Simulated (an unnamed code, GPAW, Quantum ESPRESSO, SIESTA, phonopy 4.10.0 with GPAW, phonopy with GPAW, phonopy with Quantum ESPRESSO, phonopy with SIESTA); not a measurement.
## Tl3Pd (Pm-3m): frozen phonons in the unit cell: from forces to phonons, GPAW PBE (own cell)

phonopy 4.10.0 with GPAW 26.7.0; DFT PBE, scalar-relativistic, plane waves, GPAW PAW setups.

The structure was built from a prototype and need not be the compound's stable phase.

The structure is cubic, space group Pm-3m (No. 221). Conventional cell: a = 4.655 Å, b = 4.655 Å, c = 4.655 Å, α = 90.00°, β = 90.00°, γ = 90.00°. Pd has 12 Tl at 3.29 Å nearest. Nearest to Tl lie 4 Pd at 3.29 Å and 8 Tl at 3.29 Å. Farther neighbours are not listed.

Worked out from the results:

```
highest optical zone-centre mode (no LO-TO term) : 91.38 cm⁻¹
lowest optical zone-centre mode                  : -30.71 cm⁻¹
```

No LO-TO term; unit eigenvectors of the mass-weighted matrix. The modes at Γ (shares of kinetic energy by element, %) (negative means imaginary):

| mode | frequency (cm⁻¹) | symmetry | Pd % | Tl % |
| --- | --- | --- | --- | --- |
| 1 | -30.7 | T1u | 85 | 15 |
| 2 | -30.7 | T1u | 85 | 15 |
| 3 | -30.7 | T1u | 85 | 15 |
| 4 | 0.0 | T1u | 15 | 85 |
| 5 | 0.0 | T1u | 15 | 85 |
| 6 | 0.0 | T1u | 15 | 85 |
| 7 | 29.0 | T2u | 0 | 100 |
| 8 | 29.0 | T2u | 0 | 100 |
| 9 | 29.0 | T2u | 0 | 100 |
| 10 | 91.4 | T1u | 0 | 100 |
| 11 | 91.4 | T1u | 0 | 100 |
| 12 | 91.4 | T1u | 0 | 100 |

The highest optical mode goes from 92.6 cm⁻¹ in the first level to 91.4 cm⁻¹, in a cell 0.1 % smaller.

What was run to get this?

The system, level and task follow from the heading and the kind of results. Meshes, cutoffs and thresholds can't be read from the results; these are the ones that the run used.

Input file phonons.py:

```python
import numpy as np
import phonopy

ph = phonopy.load('phonopy_disp.yaml', produce_fc=False, is_nac=False)
f = np.load('forces.npy')
ph.forces = f - f.mean(axis=1, keepdims=True)
ph.produce_force_constants()
ph.symmetrize_force_constants()
ph.run_qpoints([[0, 0, 0]])
print('THz', np.round(ph.qpoints.frequencies[0], 3))
ph.set_irreps([0, 0, 0], degeneracy_tolerance=0.05)
ph.show_irreps()
```

Command:

```sh
> python phonons.py
```

Measured cost: 3.9 min on 4 MPI ranks of Arm Neoverse V1, shared host (GPAW, forces on displaced supercells, PBE, Tl3Pd, 4 atoms, k-mesh 10×10×10, supercell 1×1×1).

[Host names and launcher messages were left out of these logs when they were recorded.]

[Logs are printed without paths, hosts, clocks, repeated set-up lines and the standing remarks that a program may print on its own settings, such as how far it seeks lower states.]

[Hosts, paths, dates, database ids (printed as entryN), source tags and the programs' standing remarks are cut or masked in the printed files.]

[This study's Quantum ESPRESSO runs used version 7.5.]
